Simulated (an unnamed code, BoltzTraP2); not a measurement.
# Band extrema and thermoelectric coefficients of Ba2TeS (invented, CuAu-ordered zincblende type)

Aim: where do the bands of Ba2TeS (invented, CuAu-ordered zincblende type) have their extrema, how heavy are electrons and holes, and what Seebeck coefficient follows?

Method: DFT PBE, scalar-relativistic, plane waves, PAW, in the unnamed code.

### Step 1. The starting structure

It takes space group P-4m2 (No. 115, tetragonal). The conventional cell has a = 5.413 Å, b = 5.413 Å, c = 7.656 Å, α = 90.00°, β = 90.00°, γ = 90.00°. S has 4 Ba at 3.31 Å nearest. Nearest to Te lie 4 Ba at 3.31 Å. Nearest to Ba lie 2 Te at 3.31 Å and 2 S at 3.31 Å. Farther neighbours and most contacts between anions are not listed.

Structure file:

```cif
data_structure
_symmetry_space_group_name_H-M 'P-4m2'
_symmetry_Int_Tables_number 115
_cell_length_a 5.4134
_cell_length_b 5.4134
_cell_length_c 7.6557
_cell_angle_alpha 90.000
_cell_angle_beta 90.000
_cell_angle_gamma 90.000
_cell_volume 224.35
loop_
_atom_site_label
_atom_site_type_symbol
_atom_site_symmetry_multiplicity
_atom_site_Wyckoff_symbol
_atom_site_fract_x
_atom_site_fract_y
_atom_site_fract_z
_atom_site_occupancy
S1 S 1 a 0.00000 0.00000 0.00000 1
Te1 Te 1 c 0.50000 0.50000 0.50000 1
Ba1 Ba 2 g 0.00000 0.50000 0.25000 1
```

### Step 2. A first look on a coarse mesh

A coarse mesh with broad smearing shows cheaply whether there is a gap and how far the cell is from rest. The later settings follow from it.

Input file input.yaml:

```yaml
crystal:
  lattice:
    - [5.41337, 0.0, 0.0]
    - [0.0, 5.41337, 0.0]
    - [0.0, 0.0, 7.65566]
  atoms:
    - { symbol: S, position: [0.0, 0.0, 0.0] }
    - { symbol: Te, position: [0.5, 0.5, 0.5] }
    - { symbol: Ba, position: [0.0, 0.5, 0.25] }
    - { symbol: Ba, position: [0.5, 0.0, 0.75] }
kpoints:
  mp_grid: { grid: [4, 4, 4] }
hamiltonian:
  xc: pbe
scf:
  occupations: { method: gaussian, width: 0.1 }
output:
  forces: true
  stress: true
  eigenvalues: true
```

Command:

```sh
$ dft run input.yaml --threads 2 --pin off --max-ram 5120MiB --backend cpu --events-out ev --progress --plain --runs-dir out
```

Numbers of over 12 decimals in the logs are rounded to 6 here.

What it wrote:

```text
Engine: dft, aarch64-unknown-linux-gnu
Pseudopotentials: kind: paw
Pseudopotential: S, paw, valence charge 6, recommended cutoff 420 eV (normal), S.paw
Pseudopotential: Te, paw, valence charge 16, recommended cutoff 420 eV (normal), Te.paw
Pseudopotential: Ba, paw, valence charge 10, recommended cutoff 420 eV (normal), Ba.paw
Functional definition: PBE
  parameter kappa = 0.804
  parameter beta = 0.066725
  exchange = pbe_x(kappa = kappa, mu = beta*pi^2/3)
  correlation = pbe_c(beta = beta)
Crystal: 4 atoms, lattice volume = 224.346 Å³
Basis set: ecut = 420 eV, 4333 PW (Γ), exchange–correlation on 80×80×108 points (8 copies of the dense FFT grid, shifted against one another)
Bands: 26, of which v1, the nominal top of the filled ones, is band 21 counted from 1 (20 counted from 0)
Symmetry: 8 space group operations
Space group: P-4m2 (ITA 115), of the structure as read, at distance tolerance 6.1e-5 Å
k-points: 18 of 64 (time reversal used)
Non-local potential: S, projectors of the file, l = 0: 2, l = 1: 2, l = 2: 2
Non-local potential: Te, projectors of the file, l = 0: 2, l = 1: 2, l = 2: 2, l = 3: 2
Non-local potential: Ba, projectors of the file, l = 0: 3, l = 1: 2, l = 2: 2, l = 3: 2
PAW form: soft (Blöchl's): semilocal exchange-correlation on the pseudo side does not see the compensation charge
PAW one-centre angular grid: S, 110 points (default); XC on 64 Gauss nodes
PAW one-centre angular grid: Te, 590 points (default); XC on 64 Gauss nodes
PAW one-centre angular grid: Ba, 194 points (default); XC on 64 Gauss nodes
Initial density: superposition of atomic densities (neutral atoms: chi_scale 0, normalization atom), corrected by the library's trained network
Initial wavefunctions: pseudopotential atomic-orbital guess
Functional: x = pbe(κ = 0.804, μ = 0.219515), c = pbe(β = 0.066725)
SCF iter   1: F=—  HF=-19787.554897 eV  |F-HF|=—  |Δ(HF+E_count)|=         —  Δρ=1.11e-3  dr2=6.23e-3  ethr=1.77e-3  ⟨swp⟩=11.4  Hψ=2781  notcnv=0
preconditioner: auto → Resta (q_TF=auto, 2.064 Å⁻¹)  ε∞=2.6  [insulator: Δε(μ)=2.352 eV  Ē_g=10.499 eV  σ=0.100 eV  W_gap=1.00  n_scr=36 (ndim 8)  ℏωp=13.1 eV  f_vac=0.191  D(μ)=0.00/eV (n_scr^D=0)  ε∞_Penn≈2.6]
SCF iter   2: F=—  HF=-19787.555542 eV  |F-HF|=—  |Δ(HF+E_count)|=   6.45e-4  Δρ=5.25e-4  dr2=1.27e-3  ethr=1.48e-5  ⟨swp⟩=2.2  Hψ=905  notcnv=0  defer=1
SCF iter   3: F=—  HF=-19787.556509 eV  |F-HF|=—  |Δ(HF+E_count)|=   9.67e-4  Δρ=2.36e-4  dr2=3.48e-4  ethr=3.03e-6  ⟨swp⟩=2.1  Hψ=572  notcnv=0
automatic band count: iteration 3 solves 25 bands in place of 26: the levels show a gap, and the empty bands left out lie too high to hold charge; the band table lists the bands solved (type scf.n_extra_bands for more)
SCF iter   4: F=—  HF=-19787.556954 eV  |F-HF|=—  |Δ(HF+E_count)|=   4.45e-4  Δρ=7.97e-5  dr2=3.66e-5  ethr=8.28e-7  ⟨swp⟩=2.0  Hψ=558  notcnv=0
SCF iter   5: F=—  HF=-19787.557163 eV  |F-HF|=—  |Δ(HF+E_count)|=   2.09e-4  Δρ=2.82e-5  dr2=4.19e-6  ethr=8.72e-8  ⟨swp⟩=2.3  Hψ=792  notcnv=0
SCF iter   6: F=—  HF=-19787.557174 eV  |F-HF|=—  |Δ(HF+E_count)|=   1.15e-5  Δρ=9.56e-6  dr2=3.58e-7  ethr=9.97e-9  ⟨swp⟩=2.4  Hψ=843  notcnv=0
SCF iter   7: F=-19787.557176 eV  HF=-19787.557176 eV  |F-HF|=5.52e-8  |Δ(HF+E_count)|=   2.01e-6  Δρ=1.83e-6  dr2=1.79e-8  ethr=2.38e-10  ⟨swp⟩=9.6  Hψ=2286  notcnv=0
SCF 1 converged in 7 iterations: F = -19787.557176 eV  dr2 = 1.79e-8
  greatest PAW one-centre occupation: 0.998 electrons in one spin orbital (limit 2), on the Te atom at site 1 (counted from 0), in its partial waves of l = 2
SCF converged after 7 iterations
Free energy (F): -19787.557176 eV
Harris-Foulkes:  -19787.557176 eV  (|F-HF|=5.52e-8)
Internal energy: -19787.557176 eV  (E = F + TS)
E sigma→0 (E₀):  -19787.557176 eV
Fermi energy:    3.829838 eV
--- Per-component energies (eV) ---
  E_band       = -529.587839
  E_kinetic    = 620.743832
  E_local      = -3186.631934  (includes V_loc(G=0)·N_el)
  E_nonlocal   = -168.004120
  E_hartree    = 1561.851581
  E_xc         = -557.129023
  E_vxc        = -461.998288  (∫ρ·V_xc dr)
  E_paw        = -15714.673800  (= ΣΔE_a)
  E_vpaw       = -457.401099  (= ΣTr[D̂ρ^β])
  E_aug_tail   = -0.000181  (compensation charges beyond the density's cutoff)
  E_ewald      = -2343.713531
  E_smearing   = -0.000000  (= −TS)
  E_closure    = -0.000000  (closes the sum)
  Σ components = -19787.557176   (vs F -19787.557176, Δ=0.00e0)
--- Forces (eV/Å), atoms counted from 1 ---
  atom   1  S      0.00000000     0.00000000     0.00000000
  atom   2  Te    -0.00000000     0.00000000     0.00000000
  atom   3  Ba     0.00000000     0.00000000    -1.07427982
  atom   4  Ba     0.00000000     0.00000000     1.07427982
  max |Σ_I F_I| component: 8.65e-18 eV/Å
--- Stress (GPa, compression-positive) ---
       -1.339857       0.000000       0.000000
        0.000000      -1.339857       0.000000
       -0.000000       0.000000      -1.337125
  P = ⅓ Tr σ = -1.3389 GPa (-13.389 kbar)
--- Band table (eV; the first three rows and the last of 18) ---
  k-point 0: bands = [... 17 lower, 2.0547, 2.2140, 2.5852, 2.5852, 5.0097, 5.6160, 6.5619, 6.9102]
  k-point 1: bands = [... 17 lower, 2.0911, 2.1270, 2.5303, 2.5303, 5.3860, 5.6835, 6.5439, 6.9783]
  k-point 2: bands = [... 17 lower, 2.1386, 2.1386, 2.4647, 2.4647, 5.7783, 6.1018, 6.4631, 6.4936]
  k-point 17: bands = [... 17 lower, 2.2913, 2.2913, 2.4347, 2.6462, 5.5009, 5.7386, 6.4121, 6.4121]
```

Wall time 3.8 s (2 threads of Arm Neoverse V2, shared host); peak memory 0.44 GiB; 7.3 s of CPU time.

The column dr2 measures how far the density is from self-consistency, as an energy; F and HF (Harris–Foulkes) agree once it is small.

A gap read on the k-mesh alone can miss the band edges.

Numbers from this step:

```
free energy                         : -19787.5572 eV
pressure                            : -1.339 GPa
energy per atom                     : -4946.8893 eV
volume per atom                     : 56.09 Å³
VBM k                               : -0.5, -0.5, -0.5
CBM k                               : 0, 0, 0
gap on the ground-state mesh        : 2.363 eV
direct gap on the ground-state mesh : 2.424 eV
```

Force by atom:

| atom | x (eV/Å) | y (eV/Å) | z (eV/Å) | size |
| --- | --- | --- | --- | --- |
| S1 | 0.00 | 0.00 | 0.00 | 0.00 |
| Te2 | 0.00 | 0.00 | 0.00 | 0.00 |
| Ba3 | 0.00 | 0.00 | -1.07 | 1.07 |
| Ba4 | 0.00 | 0.00 | 1.07 | 1.07 |

The cell starts stretched (-1.3 GPa), and the mesh shows a gap of 2.36 eV.

### Step 3. Rough relaxation

The start is far from rest, so a rough relaxation on the coarse mesh comes first.

input.yaml: that of step 2 with these lines changed.

```diff
@@ -20 +20,6 @@
   eigenvalues: true
+relax:
+  adjacent_minimum: "off"
+  f_tol: 0.05
+  max_steps: 80
+  cell: { stress_tol: 0.5 }
```

What it wrote:

```text
[...]
Crystal: 4 atoms, lattice volume = 224.346 Å³
Basis set: ecut = 420 eV, 4333 PW (Γ), exchange–correlation on 80×80×108 points (8 copies of the dense FFT grid, shifted against one another)
Bands: 26, of which v1, the nominal top of the filled ones, is band 21 counted from 1 (20 counted from 0)
Symmetry: 8 space group operations
[...]
k-points: 18 of 64 (time reversal used)
[...]
SCF iter   1: F=—  HF=-19787.554897 eV  |F-HF|=—  |Δ(HF+E_count)|=         —  Δρ=1.11e-3  dr2=6.23e-3  ethr=1.77e-3  ⟨swp⟩=11.4  Hψ=2781  notcnv=0
[...]
SCF iter   7: F=-19787.557176 eV  HF=-19787.557176 eV  |F-HF|=5.52e-8  |Δ(HF+E_count)|=   2.02e-6  Δρ=1.83e-6  dr2=1.79e-8  ethr=2.38e-10  ⟨swp⟩=12.3  Hψ=2508  notcnv=0
SCF 1 converged in 7 iterations: F = -19787.557176 eV  dr2 = 1.79e-8
[...]
relax step   1: F+E_penalty+E_count = -19787.55717625 eV  Δ(F+E_penalty+E_count) = +0.000e0 eV  max|allowed force component| = 1.074e0 eV/Å  Δτ_max = 0.0000 Å  P = -1.339 GPa  Ω = 224.346 Å³  (7 SCF iters, dr2 threshold 1.00e-7 eV, accepted)
Crystal: 4 atoms, lattice volume = 217.499 Å³
Basis set: ecut = 420 eV, 4209 PW (Γ), exchange–correlation on 80×80×108 points (8 copies of the dense FFT grid, shifted against one another)
[...]
iter 1 solved again at ethr=1.72e-4 eV; its pass at ethr=3.10e-3 eV (dr2=7.22e-2 eV) is discarded
[...]
SCF iter   7: F=-19787.868117 eV  HF=-19787.868116 eV  |F-HF|=5.14e-7  |Δ(HF+E_count)|=   2.28e-6  Δρ=7.86e-6  dr2=2.14e-7  ethr=9.52e-10  ⟨swp⟩=6.8  Hψ=2711  notcnv=0
the search or the solves at the SCF's close seem to have found levels that the self-consistency loop had missed (the run counts 1). By its estimate they hold under 1e-12 electrons; where the run keeps them, the occupations were computed again with them
SCF 2 converged in 7 iterations: F = -19787.868117 eV  dr2 = 2.14e-7
relax step   2: F+E_penalty+E_count = -19787.86811696 eV  Δ(F+E_penalty+E_count) = -3.109e-1 eV  max|allowed force component| = 2.199e-1 eV/Å  Δτ_max = 0.1950 Å  P = -1.255 GPa  Ω = 217.499 Å³  energy of the carried Pulay correction = +1.631e-4 eV  (7 SCF iters, dr2 threshold 4.00e-7 eV, accepted)
Crystal: 4 atoms, lattice volume = 206.347 Å³
Basis set: ecut = 420 eV, 4065 PW (Γ), exchange–correlation on 80×80×108 points (8 copies of the dense FFT grid, shifted against one another)
[...]
SCF iter   7: F=-19787.931993 eV  HF=-19787.931993 eV  |F-HF|=8.26e-8  |Δ(HF+E_count)|=   6.29e-7  Δρ=3.70e-6  dr2=3.57e-8  ethr=9.52e-10  ⟨swp⟩=8.5  Hψ=2375  notcnv=0
SCF 3 converged in 7 iterations: F = -19787.931993 eV  dr2 = 3.57e-8
relax step   3: F+E_penalty+E_count = -19787.93199307 eV  Δ(F+E_penalty+E_count) = -6.388e-2 eV  max|allowed force component| = 1.356e-1 eV/Å  Δτ_max = 0.0764 Å  P = -0.304 GPa  Ω = 206.347 Å³  energy of the carried Pulay correction = +4.398e-4 eV  (7 SCF iters, dr2 threshold 4.00e-7 eV, accepted)
[...]
relax step   4: F+E_penalty+E_count = -19787.93780043 eV  Δ(F+E_penalty+E_count) = -5.807e-3 eV  max|allowed force component| = 2.917e-2 eV/Å  Δτ_max = 0.0185 Å  P = -0.063 GPa  Ω = 204.206 Å³  energy of the carried Pulay correction = +4.946e-4 eV  (5 SCF iters, dr2 threshold 4.00e-7 eV, accepted)
Basis set: ecut = 420 eV, 4017 PW (Γ), exchange–correlation on 72×72×100 points (8 copies of the dense FFT grid, shifted against one another)
[...]
SCF iter   5: F=-19787.937318 eV  HF=-19787.937318 eV  |F-HF|=6.26e-10  |Δ(HF+E_count)|=   2.54e-8  Δρ=4.33e-7  dr2=6.42e-10  ethr=9.52e-12  ⟨swp⟩=7.2  Hψ=2080  notcnv=0
SCF 5 converged in 5 iterations: F = -19787.937318 eV  dr2 = 6.42e-10
relax step   5: F+E_penalty+E_count = -19787.93731814 eV  Δ(F+E_penalty+E_count) = +4.823e-4 eV  max|allowed force component| = 2.944e-2 eV/Å  Δτ_max = 0.0000 Å  P = -0.064 GPa  Ω = 204.206 Å³  stress off target by 9.51e-2 GPa  SCF on the basis re-selected at this cell (its energy is not comparable with the rows above)  (5 SCF iters)
basis re-selected at this cell: Δ(F+E_penalty+E_count) = +4.823e-4 eV, ΔP = -0.001 GPa vs the last step (what re-selecting the basis moved, of the pressure what is left beyond the Pulay correction that the steps carried, after the strain that the cell walked since its last selection, with what the two solves' SCF thresholds leave and, on support functions, any second-order correction that the steps lacked; it is no measure of the basis error at this ecutwfc). The dense FFT grid was sized anew with the basis: this SCF ran on 36×36×50 points, the steps before it on 40×40×54, so part of this shift can come from that change (see relax.cell in the input reference). [rest of the remark cut]
SCF converged after 5 iterations
Free energy (F): -19787.937318 eV
[...]
Internal energy: -19787.937318 eV  (E = F + TS)
E sigma→0 (E₀):  -19787.937318 eV
Fermi energy:    4.437605 eV
[...]
--- Forces (eV/Å), atoms counted from 1 ---
  atom   1  S      0.00000000     0.00000000    -0.00000000
  atom   2  Te    -0.00000000    -0.00000000     0.00000000
  atom   3  Ba    -0.00000000    -0.00000000     0.02944376
  atom   4  Ba    -0.00000000    -0.00000000    -0.02944376
  max |Σ_I F_I| component: 4.64e-17 eV/Å
--- Stress (GPa, compression-positive) ---
       -0.049064       0.000000       0.000000
        0.000000      -0.049064       0.000000
        0.000000       0.000000      -0.095085
  P = ⅓ Tr σ = -0.0644 GPa (-0.644 kbar)
--- Band table (eV; the first three rows and the last of 18) ---
  k-point 0: bands = [... 17 lower, 2.4736, 2.6476, 3.3307, 3.3307, 5.5414, 6.4417, 7.3081, 7.6663, ... 1 higher]
  k-point 1: bands = [... 17 lower, 2.5067, 2.5067, 3.2711, 3.2711, 5.9446, 6.5228, 7.5372, 7.6532, ... 1 higher]
  k-point 2: bands = [... 17 lower, 2.5449, 2.5449, 3.2071, 3.2071, 6.4133, 6.8181, 7.4067, 7.4593, ... 1 higher]
  k-point 17: bands = [... 17 lower, 2.8605, 2.8605, 3.0521, 3.1959, 6.1079, 6.4974, 7.0094, 7.0094, ... 1 higher]
--- Relaxed structure (4 steps of the walk, 4 accepted, 1 SCFs on fresh bases) ---
  F+E_penalty+E_count = -19787.93731814 eV   max|allowed force component| = 2.944e-2 eV/Å   (the final SCF, on the basis selected at the relaxed cell)
  cell:  # Å, volume = 204.2065 Å³
    - [5.238919, 0.0, 0]
    - [0.0, 5.238919, 0.0]
    - [0, 0.0, 7.440226]
  atoms:
    - { symbol: S, position: [0, 0.0, 0] }
    - { symbol: Te, position: [0.5, 0.5, 0.5] }
    - { symbol: Ba, position: [0, 0.5, 0.216967] }
    - { symbol: Ba, position: [0.5, 0.0, 0.783033] }
```

It took 23 s on 2 threads; peak memory 0.47 GiB.

The steps of the relaxation:

| step | energy less that of the first step (eV) | largest force component (eV/Å) | pressure (GPa) | volume (Å³) |
| --- | --- | --- | --- | --- |
| 1 | 0.0000 | 1.0743 | -1.34 | 224.35 |
| 2 | -0.3109 | 0.2199 | -1.25 | 217.50 |
| 3 | -0.3748 | 0.1356 | -0.30 | 206.35 |
| 4 | -0.3806 | 0.0292 | -0.06 | 204.21 |
| 5* | -0.3801 | 0.0294 | -0.06 | 204.21 |

Relaxation steps marked * repeat the geometry before them on a plane-wave basis chosen anew for their cell, so energy and pressure can jump there.

The run keeps the 8 symmetry operations that it works with, so distortions that break them were not tested.

| conventional cell, symmetrised | before | after | change |
| --- | --- | --- | --- |
| a (Å) | 5.413 | 5.239 | -3.2 % |
| b (Å) | 5.413 | 5.239 | -3.2 % |
| c (Å) | 7.656 | 7.440 | -2.8 % |
| volume (Å³/atom) | 56.09 | 51.05 | -9.0 % |

The atoms that moved most (Å, as changes of fractional coordinates times the final cell):

| atom | dx | dy | dz | length |
| --- | --- | --- | --- | --- |
| Ba4 | 0.000 | 0.000 | 0.246 | 0.246 |
| Ba3 | 0.000 | 0.000 | -0.246 | 0.246 |

This step gave:

```yaml
free_energy: -19787.9373 eV
pressure: -0.06440 GPa
energy_per_atom: -4946.9843 eV
volume_per_atom: 51.05 Å³
vbm_k: 0, 0, 0
gap_on_the_ground_state_mesh: 2.211 eV
direct_gap_on_the_ground_state_mesh: 2.211 eV
```

The relaxation ends with a largest force component of 0.029 eV/Å and a pressure of -0.06 GPa.

### Step 4. Relaxation

Gaps and masses hang on the geometry, which is therefore relaxed at this level first.

Input file input.yaml:

```yaml
crystal:
  lattice:
    - [5.2389192422, 0.0, 0.0]
    - [0.0, 5.2389192422, 0.0]
    - [0.0, 0.0, 7.4402259327]
  atoms:
    - { symbol: S, position: [0.0, 0.0, 0.0] }
    - { symbol: Te, position: [0.5, 0.5, 0.5] }
    - { symbol: Ba, position: [0.0, 0.5, 0.2169666414] }
    - { symbol: Ba, position: [0.5, 0.0, 0.7830333586] }
kpoints:
  mp_grid: { grid: [6, 6, 4] }
hamiltonian:
  xc: pbe
scf:
  occupations: { method: gaussian, width: 0.02 }
output:
  forces: true
  stress: true
  eigenvalues: true
relax:
  adjacent_minimum: "off"
  f_tol: 0.005
  max_steps: 80
  cell: { stress_tol: 0.05 }
```

What it wrote:

```text
[...]
Crystal: 4 atoms, lattice volume = 204.206 Å³
Basis set: ecut = 420 eV, 4017 PW (Γ), exchange–correlation on 72×72×100 points (8 copies of the dense FFT grid, shifted against one another)
Bands: 26, of which v1, the nominal top of the filled ones, is band 21 counted from 1 (20 counted from 0)
Symmetry: 8 space group operations
[...]
--- Relaxed structure (3 steps of the walk, 3 accepted, 1 SCFs on fresh bases) ---
[...]
cell:  # Å, volume = 203.7108 Å³
    - [5.236634, 0.0, 0]
    - [0.0, 5.236634, 0.0]
    - [0, 0.0, 7.428645]
  atoms:
    - { symbol: S, position: [0, 0.0, 0.0] }
    - { symbol: Te, position: [0.5, 0.5, 0.5] }
    - { symbol: Ba, position: [0, 0.5, 0.217636] }
    - { symbol: Ba, position: [0.5, 0.0, 0.782364] }
[key lines of the parts left out:]
SCF converged after 5 iterations
Free energy (F): -19787.937890 eV
Fermi energy:    4.456417 eV
P = ⅓ Tr σ = -0.0059 GPa (-0.059 kbar)
```

Run time: 30 s. Hardware: 2 threads; peak memory 0.49 GiB.

Relaxation path:

| step | energy less that of the first step (eV) | largest force component (eV/Å) | pressure (GPa) | volume (Å³) |
| --- | --- | --- | --- | --- |
| 1 | 0.0000 | 0.0284 | -0.06 | 204.21 |
| 2 | -0.0002 | 0.0192 | 0.00 | 203.67 |
| 3 | -0.0003 | 0.0017 | -0.01 | 203.71 |
| 4* | -0.0003 | 0.0018 | -0.01 | 203.71 |

Relaxation steps marked * repeat the geometry before them on a plane-wave basis chosen anew for their cell, so energy and pressure can jump there.

Forces are held to the 8 operations that the run works with; a distortion that breaks them can't arise in this run.

| conventional cell, symmetrised | before | after | change |
| --- | --- | --- | --- |
| a (Å) | 5.239 | 5.237 | -0.0 % |
| b (Å) | 5.239 | 5.237 | -0.0 % |
| c (Å) | 7.440 | 7.429 | -0.2 % |
| volume (Å³/atom) | 51.05 | 50.93 | -0.2 % |

Final coordinates:

```xyz
4
Lattice="5.2366 0.0000 0.0000 0.0000 5.2366 0.0000 0.0000 0.0000 7.4286" Properties=species:S:1:pos:R:3 pbc="T T T"
S     0.0000    0.0000    0.0000
Te    2.6183    2.6183    3.7143
Ba    0.0000    2.6183    1.6167
Ba    2.6183    0.0000    5.8119
```

This step gave:

```
free energy                         : -19787.9379 eV
pressure                            : -0.005926 GPa
energy per atom                     : -4946.9845 eV
volume per atom                     : 50.93 Å³
gap on the ground-state mesh        : 2.234 eV
direct gap on the ground-state mesh : 2.234 eV
```

(Part 1 of 3 ends here.)

[Launcher and loader lines and one remark on files are left out of these logs.]

[Logs are printed without paths, hosts, clocks, repeated set-up lines and the standing remarks that a program may print on its own settings, such as how far it seeks lower states.]

[Hosts, paths, dates, database ids (printed as entryN), source tags and the programs' standing remarks are cut or masked in the printed files.]
